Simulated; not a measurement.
# TlS4Br (built on the sites of a database entry of TlClO4): phonons up a ladder of methods, part 2 of 3

Wanted: the same phonon run on TlS4Br (built on the sites of a database entry of TlClO4) at several levels of theory.

DFT PBEsol, scalar-relativistic, plane waves, PAW (the session's first sound run).

So far, highest optical mode at the zone centre (no LO-TO term) (cm⁻¹): step 5 (phonons at this level, cutoff 420 eV, level PBEsol, PAW) 320.

The structure was built from a prototype and need not be the compound's stable phase.

## 6. Relaxation at the next level, cutoff 420 eV, level LDA, PAW

LDA is the simplest rung. It overbinds, so a smaller cell is to be expected. The cell is relaxed at this level first, starting from the base cell; the level goes from PBEsol, PAW to LDA, PAW.

This step: DFT LDA, scalar-relativistic, plane waves, PAW.

Input file input.yaml:

```yaml
crystal:
  lattice:
    - [0.0, 4.6786403919, 4.6786403919]
    - [4.6786403919, 0.0, 4.6786403919]
    - [4.6786403919, 4.6786403919, 0.0]
  atoms:
    - { symbol: Tl, position: [0.5, 0.5, 0.5] }
    - { symbol: Br, position: [0.0, 0.0, 0.0] }
    - { symbol: S, position: [0.1552696909, 0.1552696909, 0.1552696909] }
    - { symbol: S, position: [0.5341909273, 0.1552696909, 0.1552696909] }
    - { symbol: S, position: [0.1552696909, 0.1552696909, 0.5341909273] }
    - { symbol: S, position: [0.1552696909, 0.5341909273, 0.1552696909] }
kpoints:
  mp_grid: { grid: [8, 8, 8] }
hamiltonian:
  xc: lda
scf:
  occupations: { method: methfessel_paxton, width: 0.2 }
output:
  forces: true
  stress: true
  eigenvalues: true
relax:
  adjacent_minimum: "off"
  f_tol: 0.001
  max_steps: 60
  cell: { stress_tol: 0.01 }
```

Run with:

```bash
dft run input.yaml --threads 8 --pin off --max-ram 14336MiB --backend cpu --events-out ev --progress --plain --runs-dir out
```

Numbers of over 12 decimals in the logs are rounded to 6 here.

The log of the run:

```text
[...]
Crystal: 6 atoms, lattice volume = 204.828 Å³
Basis set: ecut = 420 eV, 4015 PW (Γ)
Bands: 28, of which v1, the nominal top of the filled ones, is band 22 counted from 1 (21 counted from 0)
Symmetry: 24 space group operations
[...]
k-points: 29 of 512 (time reversal used)
[...]
cell:  # Å, volume = 196.7796 Å³
    - [0, 4.616541, 4.616541]
    - [4.616541, 0, 4.616541]
    - [4.616541, 4.616541, 0]
  atoms:
    - { symbol: Tl, position: [0.5, 0.5, 0.5] }
    - { symbol: Br, position: [1.0283216356474001e-19, 0, 0] }
    - { symbol: S, position: [0.154554, 0.154554, 0.154554] }
    - { symbol: S, position: [0.536338, 0.154554, 0.154554] }
    - { symbol: S, position: [0.154554, 0.154554, 0.536338] }
    - { symbol: S, position: [0.154554, 0.536338, 0.154554] }
[key lines of the parts left out:]
SCF converged after 6 iterations
Free energy (F): -17313.844456 eV
Fermi energy:    3.328134 eV
P = ⅓ Tr σ = -0.0013 GPa (-0.013 kbar)
```

Run time: 9.2 s. Hardware: 8 threads of Arm Neoverse V2, shared host; peak memory 0.67 GiB; 68 s of CPU time.

Relaxation path:

| step | energy less that of the first step (eV) | largest force component (eV/Å) | pressure (GPa) | volume (Å³) |
| --- | --- | --- | --- | --- |
| 1 | 0.0000 | 0.0144 | -0.98 | 204.83 |
| 2 | -0.0199 | 0.0068 | -0.45 | 200.42 |
| 3 | -0.0256 | 0.0014 | 0.04 | 196.46 |
| 4 | -0.0256 | 0.0003 | 0.00 | 196.78 |
| 5* | -0.0250 | 0.0003 | 0.00 | 196.78 |

Relaxation steps marked * repeat the geometry before them on a plane-wave basis chosen anew for their cell, so energy and pressure can jump there.

The run keeps the 24 symmetry operations that it works with, so distortions that break them were not tested.

```
conventional cell, symmetrised  before  after  change
                         a (Å)   9.357  9.233  -1.3 %
                         b (Å)   9.357  9.233  -1.3 %
                         c (Å)   9.357  9.233  -1.3 %
              volume (Å³/atom)   34.14  32.80  -3.9 %
```

The atoms that moved most (Å, as changes of fractional coordinates times the final cell):

```csv
atom,dx,dy,dz,length
S3,-0.007,-0.007,-0.007,0.011
S4,-0.007,0.007,0.007,0.011
S6,0.007,-0.007,0.007,0.011
S5,0.007,0.007,-0.007,0.011
```

Final coordinates:

```xyz
6
Lattice="0.0000 4.6165 4.6165 4.6165 0.0000 4.6165 4.6165 4.6165 0.0000" Properties=species:S:1:pos:R:3 pbc="T T T"
Tl    4.6165    4.6165    4.6165
Br    0.0000    0.0000    0.0000
S     1.4270    1.4270    1.4270
S     1.4270    3.1895    3.1895
S     3.1895    3.1895    1.4270
S     3.1895    1.4270    3.1895
```

This step gave:

* pressure: -0.001328 GPa
* volume per atom: 32.80 Å³

The volume is 32.80 Å³/atom, -3.9 % against the base level.

The cell shrank by 3.9 % in volume. First to last step the energy falls by 0.025 eV, across changes of basis; the largest move, 0.011 Å, is that of S3 and 3 other atoms alike.

## 7. Phonons at this level, cutoff 420 eV, level LDA, PAW

Phonons at this level's own cell.

Input file input.yaml:

```yaml
crystal:
  lattice:
    - [0.0, 4.6165406886, 4.6165406886]
    - [4.6165406886, 0.0, 4.6165406886]
    - [4.6165406886, 4.6165406886, 0.0]
  atoms:
    - { symbol: Tl, position: [0.5, 0.5, 0.5] }
    - { symbol: Br, position: [0.0, 0.0, 0.0] }
    - { symbol: S, position: [0.1545540338, 0.1545540338, 0.1545540338] }
    - { symbol: S, position: [0.5363378986, 0.1545540338, 0.1545540338] }
    - { symbol: S, position: [0.1545540338, 0.1545540338, 0.5363378986] }
    - { symbol: S, position: [0.1545540338, 0.5363378986, 0.1545540338] }
kpoints:
  mp_grid: { grid: [8, 8, 8] }
hamiltonian:
  xc: lda
scf:
  occupations: { method: methfessel_paxton, width: 0.2 }
output:
  eigenvalues: true
phonons:
  method: dfpt
```

The log of the run:

```text
[...]
Crystal: 6 atoms, lattice volume = 196.780 Å³
Basis set: ecut = 420 eV, 3839 PW (Γ), exchange–correlation on 90×90×90 points (8 copies of the dense FFT grid, shifted against one another)
Bands: 28, of which v1, the nominal top of the filled ones, is band 22 counted from 1 (21 counted from 0)
Symmetry: 24 space group operations
k-points: 150 of 512 (irreducible under 2 space group operations, time reversal used)
[...]
k-point 1: bands = [... 18 lower, 1.2867, 1.3812, 3.4101, 3.4101, 3.5691, 4.2862, 4.4065, 4.4065, ... 2 higher]
  k-point 2: bands = [... 18 lower, 1.0478, 1.3090, 3.2348, 3.2348, 3.5735, 4.4152, 4.6120, 4.6120, ... 2 higher]
  k-point 149: bands = [... 18 lower, 0.5669, 0.8867, 3.1636, 3.1636, 3.5798, 4.6882, 4.7515, 4.7515, ... 2 higher]
[...]
ASR residual: 5.314e-5 → 0.000e0 eV/Å²; symmetrization residual: 1.076e-5 eV/Å²
  ASR residual per site (eV/Å²): 1.24e-5 5.31e-5 1.34e-5 1.34e-5 1.34e-5 1.34e-5
[...]
[key lines of the parts left out:]
SCF converged after 10 iterations
Free energy (F): -17313.844459 eV
Fermi energy:    3.328134 eV
```

Run time: 46 s. Hardware: 8 threads; peak memory 2.9 GiB.

The highest optical mode at the zone centre (no LO-TO term) is 328.0 cm⁻¹, +7.8 cm⁻¹ against the base run, at a volume -3.9 % from the base. Acoustic zeros apart, the lowest mode solved is imaginary, 299.9i cm⁻¹, so the energy falls along it.

## 8. Relaxation at the next level, cutoff 420 eV, level PBE, PAW

PBE is the common GGA; it tends to give cells a little large. The cell is relaxed at this level first, starting from the base cell; the level goes from PBEsol, PAW to PBE, PAW.

This step: DFT PBE, scalar-relativistic, plane waves, PAW.

Input file input.yaml:

```yaml
crystal:
  lattice:
    - [0.0, 4.6786403919, 4.6786403919]
    - [4.6786403919, 0.0, 4.6786403919]
    - [4.6786403919, 4.6786403919, 0.0]
  atoms:
    - { symbol: Tl, position: [0.5, 0.5, 0.5] }
    - { symbol: Br, position: [0.0, 0.0, 0.0] }
    - { symbol: S, position: [0.1552696909, 0.1552696909, 0.1552696909] }
    - { symbol: S, position: [0.5341909273, 0.1552696909, 0.1552696909] }
    - { symbol: S, position: [0.1552696909, 0.1552696909, 0.5341909273] }
    - { symbol: S, position: [0.1552696909, 0.5341909273, 0.1552696909] }
kpoints:
  mp_grid: { grid: [8, 8, 8] }
hamiltonian:
  xc: pbe
scf:
  occupations: { method: methfessel_paxton, width: 0.2 }
output:
  forces: true
  stress: true
  eigenvalues: true
relax:
  adjacent_minimum: "off"
  f_tol: 0.001
  max_steps: 60
  cell: { stress_tol: 0.01 }
```

The log of the run:

```text
[...]
Crystal: 6 atoms, lattice volume = 204.828 Å³
Basis set: ecut = 420 eV, 4015 PW (Γ), exchange–correlation on 90×90×90 points (8 copies of the dense FFT grid, shifted against one another)
Bands: 28, of which v1, the nominal top of the filled ones, is band 22 counted from 1 (21 counted from 0)
Symmetry: 24 space group operations
[...]
cell:  # Å, volume = 219.9007 Å³
    - [0, 4.790699, 4.790699]
    - [4.790699, 0, 4.790699]
    - [4.790699, 4.790699, 0]
  atoms:
    - { symbol: Tl, position: [0.5, 0.5, 0.5] }
    - { symbol: Br, position: [-1.2359170832193015e-19, 0, 0] }
    - { symbol: S, position: [0.156332, 0.156332, 0.156332] }
    - { symbol: S, position: [0.531005, 0.156332, 0.156332] }
    - { symbol: S, position: [0.156332, 0.156332, 0.531005] }
    - { symbol: S, position: [0.156332, 0.531005, 0.156332] }
[key lines of the parts left out:]
SCF converged after 7 iterations
Free energy (F): -17831.258146 eV
Fermi energy:    2.708402 eV
P = ⅓ Tr σ = 0.0021 GPa (0.021 kbar)
```

Wall time 12 s (8 threads); peak memory 0.72 GiB; 86 s of CPU time.

Relaxation path:

```csv
step,energy less that of the first step (eV),largest force component (eV/Å),pressure (GPa),volume (Å³)
1,0.0000,0.0668,1.64,204.83
2,-0.0515,0.0119,0.72,212.11
3,-0.0672,0.0089,0.07,218.78
4,-0.0672,0.0255,0.07,219.77
5,-0.0675,0.0002,0.00,219.90
6*,-0.0684,0.0001,0.00,219.90
```

Relaxation steps marked * repeat the geometry before them on a plane-wave basis chosen anew for their cell, so energy and pressure can jump there.

The run keeps the 24 symmetry operations that it works with, so distortions that break them were not tested.

```csv
"conventional cell, symmetrised",before,after,change
a (Å),9.357,9.581,+2.4 %
b (Å),9.357,9.581,+2.4 %
c (Å),9.357,9.581,+2.4 %
volume (Å³/atom),34.14,36.65,+7.4 %
```

The atoms that moved most (Å, as changes of fractional coordinates times the final cell):

```
atom      dx      dy      dz  length
  S3   0.010   0.010   0.010   0.018
  S4   0.010  -0.010  -0.010   0.018
  S6  -0.010   0.010  -0.010   0.018
  S5  -0.010  -0.010   0.010   0.018
```

Final coordinates:

```xyz
6
Lattice="0.0000 4.7907 4.7907 4.7907 0.0000 4.7907 4.7907 4.7907 0.0000" Properties=species:S:1:pos:R:3 pbc="T T T"
Tl    4.7907    4.7907    4.7907
Br    0.0000    0.0000    0.0000
S     1.4979    1.4979    1.4979
S     1.4979    3.2928    3.2928
S     3.2928    3.2928    1.4979
S     3.2928    1.4979    3.2928
```

The volume is 36.65 Å³/atom, +7.4 % against the base level.

The cell grew by 7.4 % in volume. First to last step the energy falls by 0.068 eV, across changes of basis; the largest move, 0.018 Å, is that of S3 and 3 other atoms alike.

## 9. Phonons at this level, cutoff 420 eV, level PBE, PAW

Phonons at this level's own cell.

Input file input.yaml:

```yaml
crystal:
  lattice:
    - [0.0, 4.7906991428, 4.7906991428]
    - [4.7906991428, 0.0, 4.7906991428]
    - [4.7906991428, 4.7906991428, 0.0]
  atoms:
    - { symbol: Tl, position: [0.5, 0.5, 0.5] }
    - { symbol: Br, position: [0.0, 0.0, 0.0] }
    - { symbol: S, position: [0.1563316783, 0.1563316783, 0.1563316783] }
    - { symbol: S, position: [0.5310049651, 0.1563316783, 0.1563316783] }
    - { symbol: S, position: [0.1563316783, 0.1563316783, 0.5310049651] }
    - { symbol: S, position: [0.1563316783, 0.5310049651, 0.1563316783] }
kpoints:
  mp_grid: { grid: [8, 8, 8] }
hamiltonian:
  xc: pbe
scf:
  occupations: { method: methfessel_paxton, width: 0.2 }
output:
  eigenvalues: true
phonons:
  method: dfpt
```

The log of the run:

```text
[...]
Crystal: 6 atoms, lattice volume = 219.901 Å³
Basis set: ecut = 420 eV, 4285 PW (Γ), exchange–correlation on 96×96×96 points (8 copies of the dense FFT grid, shifted against one another)
Bands: 28, of which v1, the nominal top of the filled ones, is band 22 counted from 1 (21 counted from 0)
Symmetry: 24 space group operations
k-points: 150 of 512 (irreducible under 2 space group operations, time reversal used)
[...]
k-point 1: bands = [... 18 lower, 0.6569, 0.7143, 2.7776, 2.7776, 2.8789, 3.6380, 3.7146, 3.7146, ... 2 higher]
  k-point 2: bands = [... 18 lower, 0.4679, 0.6295, 2.6475, 2.6475, 2.8819, 3.7395, 3.8792, 3.8792, ... 2 higher]
  k-point 149: bands = [... 18 lower, 0.1163, 0.2989, 2.5785, 2.5785, 2.8862, 3.9308, 3.9996, 3.9996, ... 2 higher]
[...]
ASR residual: 8.418e-5 → 0.000e0 eV/Å²; symmetrization residual: 3.744e-6 eV/Å²
  ASR residual per site (eV/Å²): 3.93e-5 8.42e-5 3.43e-5 3.43e-5 3.43e-5 3.43e-5
[...]
[key lines of the parts left out:]
SCF converged after 10 iterations
Free energy (F): -17831.258146 eV
Fermi energy:    2.708403 eV
```

Elapsed: 49 s, on 8 threads; peak memory 3.2 GiB.

Patterns of degenerate modes are one choice out of their space. The modes at Γ (shares of kinetic energy by element, %) (negative means imaginary):

```
mode  frequency (cm⁻¹)  symmetry  Tl %  Br %  S %
   1            -309.8        T2     0     2   98
   2            -309.8        T2     0     2   98
   3            -309.8        T2     0     2   98
   4            -251.2         E     0     0  100
   5            -251.2         E     0     0  100
   6             -80.1        T1     0     0  100
   7             -80.1        T1     0     0  100
   8             -80.1        T1     0     0  100
   9             -42.2        T2    49     9   42
  10             -42.2        T2    49     9   42
  11             -42.2        T2    49     9   42
  12               0.0  acoustic    50    19   31
  13               0.0  acoustic    50    19   31
  14               0.0  acoustic    50    19   31
  15             100.6        T2     1    70   29
  16             100.6        T2     1    70   29
  17             100.6        T2     1    70   29
  18             302.5        A1     0     0  100
```

The highest optical mode at the zone centre (no LO-TO term) is 302.5 cm⁻¹, -17.6 cm⁻¹ against the base run, at a volume +7.4 % from the base. Acoustic zeros apart, the lowest mode solved is imaginary, 309.8i cm⁻¹, so the energy falls along it.

## 10. Relaxation at the next level, cutoff 420 eV, level PBE+D4, PAW

PBE is the common GGA; it tends to give cells a little large. A dispersion correction is added, which pulls weakly bound parts together and so changes the cell and the soft modes. The cell is relaxed at this level first, starting from the base cell; the level goes from PBEsol, PAW to PBE+D4, PAW. More than one thing changes, so a shift can't be laid on one alone.

This step: DFT PBE+D4, scalar-relativistic, plane waves, PAW.

Input file input.yaml:

```yaml
crystal:
  lattice:
    - [0.0, 4.6786403919, 4.6786403919]
    - [4.6786403919, 0.0, 4.6786403919]
    - [4.6786403919, 4.6786403919, 0.0]
  atoms:
    - { symbol: Tl, position: [0.5, 0.5, 0.5] }
    - { symbol: Br, position: [0.0, 0.0, 0.0] }
    - { symbol: S, position: [0.1552696909, 0.1552696909, 0.1552696909] }
    - { symbol: S, position: [0.5341909273, 0.1552696909, 0.1552696909] }
    - { symbol: S, position: [0.1552696909, 0.1552696909, 0.5341909273] }
    - { symbol: S, position: [0.1552696909, 0.5341909273, 0.1552696909] }
kpoints:
  mp_grid: { grid: [8, 8, 8] }
hamiltonian:
  xc: pbe
  dispersion: d4
scf:
  occupations: { method: methfessel_paxton, width: 0.2 }
output:
  forces: true
  stress: true
  eigenvalues: true
  write_density: true
  write_potential: true
  elf: true
  volumetric_format: npy
relax:
  adjacent_minimum: "off"
  f_tol: 0.001
  max_steps: 60
  cell: { stress_tol: 0.01 }
```

The log of the run:

```text
[...]
Crystal: 6 atoms, lattice volume = 204.828 Å³
Basis set: ecut = 420 eV, 4015 PW (Γ), exchange–correlation on 90×90×90 points (8 copies of the dense FFT grid, shifted against one another)
Bands: 28, of which v1, the nominal top of the filled ones, is band 22 counted from 1 (21 counted from 0)
Symmetry: 24 space group operations
[...]
cell:  # Å, volume = 207.8405 Å³
    - [0, 4.701467, 4.701467]
    - [4.701467, 0, 4.701467]
    - [4.701467, 4.701467, 0]
  atoms:
    - { symbol: Tl, position: [0.5, 0.5, 0.5] }
    - { symbol: Br, position: [0, 0, 0] }
    - { symbol: S, position: [0.154888, 0.154888, 0.154888] }
    - { symbol: S, position: [0.535337, 0.154888, 0.154888] }
    - { symbol: S, position: [0.154888, 0.154888, 0.535337] }
    - { symbol: S, position: [0.154888, 0.535337, 0.154888] }
[key lines of the parts left out:]
SCF converged after 6 iterations
Free energy (F): -17832.748902 eV
Fermi energy:    3.122173 eV
P = ⅓ Tr σ = -0.0016 GPa (-0.016 kbar)
```

Elapsed: 9.8 s, on 8 threads; peak memory 0.7 GiB; 73 s of CPU time.

Step by step:

```
step  energy less that of the first step (eV)  largest force component (eV/Å)  pressure (GPa)  volume (Å³)
   1                                   0.0000                          0.0789            0.47       204.83
   2                                  -0.0046                          0.0393            0.21       206.53
   3                                  -0.0059                          0.0031            0.00       207.85
   4                                  -0.0059                          0.0006            0.00       207.84
  5*                                  -0.0061                          0.0006            0.00       207.84
```

Relaxation steps marked * repeat the geometry before them on a plane-wave basis chosen anew for their cell, so energy and pressure can jump there.

Forces are held to the 24 operations that the run works with; a distortion that breaks them can't arise in this run.

```
conventional cell, symmetrised  before  after  change
                         a (Å)   9.357  9.403  +0.5 %
                         b (Å)   9.357  9.403  +0.5 %
                         c (Å)   9.357  9.403  +0.5 %
              volume (Å³/atom)   34.14  34.64  +1.5 %
```

The volume is 34.64 Å³/atom, +1.5 % against the base level.

## 11. Phonons at this level, cutoff 420 eV, level PBE+D4, PAW

Phonons at this level's own cell.

Input file input.yaml:

```yaml
crystal:
  lattice:
    - [0.0, 4.7014673905, 4.7014673905]
    - [4.7014673905, 0.0, 4.7014673905]
    - [4.7014673905, 4.7014673905, 0.0]
  atoms:
    - { symbol: Tl, position: [0.5, 0.5, 0.5] }
    - { symbol: Br, position: [0.0, 0.0, 0.0] }
    - { symbol: S, position: [0.1548877483, 0.1548877483, 0.1548877483] }
    - { symbol: S, position: [0.5353367552, 0.1548877483, 0.1548877483] }
    - { symbol: S, position: [0.1548877483, 0.1548877483, 0.5353367552] }
    - { symbol: S, position: [0.1548877483, 0.5353367552, 0.1548877483] }
kpoints:
  mp_grid: { grid: [8, 8, 8] }
hamiltonian:
  xc: pbe
  dispersion: d4
scf:
  occupations: { method: methfessel_paxton, width: 0.2 }
output:
  eigenvalues: true
phonons:
  method: dfpt
```

The log of the run:

```text
[...]
Crystal: 6 atoms, lattice volume = 207.841 Å³
Basis set: ecut = 420 eV, 4015 PW (Γ), exchange–correlation on 90×90×90 points (8 copies of the dense FFT grid, shifted against one another)
Bands: 28, of which v1, the nominal top of the filled ones, is band 22 counted from 1 (21 counted from 0)
Symmetry: 24 space group operations
k-points: 150 of 512 (irreducible under 2 space group operations, time reversal used)
[...]
ASR residual: 4.243e-5 → 0.000e0 eV/Å²; symmetrization residual: 2.535e-5 eV/Å²
  pairwise dispersion correction: d4 (s6 = 1.0, s8 = 0.95948085, s9 = 1.0, a1 = 0.38574991, a2_bohr = 4.80688534), with the weights of each atom's references fixed at the reference crystal's, and the forces and stress that the weights' published response gives there kept as a pressure on the atom's counted neighbours (hamiltonian.dispersion)
  ASR residual per site (eV/Å²): 3.10e-5 4.24e-5 3.91e-5 3.91e-5 3.91e-5 3.91e-5
[...]
[key lines of the parts left out:]
SCF converged after 10 iterations
Free energy (F): -17832.748902 eV
Fermi energy:    3.122173 eV
```

Run time: 48 s. Hardware: 8 threads; peak memory 3.1 GiB.

The highest optical mode at the zone centre (no LO-TO term) is 310.0 cm⁻¹, -10.2 cm⁻¹ against the base run, at a volume +1.5 % from the base. Acoustic zeros apart, the lowest mode solved is imaginary, 309.1i cm⁻¹, so the energy falls along it.

[end of part 2 of 3]

[Logs are printed without paths, hosts, clocks, repeated set-up lines and the standing remarks that a program may print on its own settings, such as how far it seeks lower states.]

[Hosts, paths, dates, database ids (printed as entryN), source tags and the programs' standing remarks are cut or masked in the printed files.]
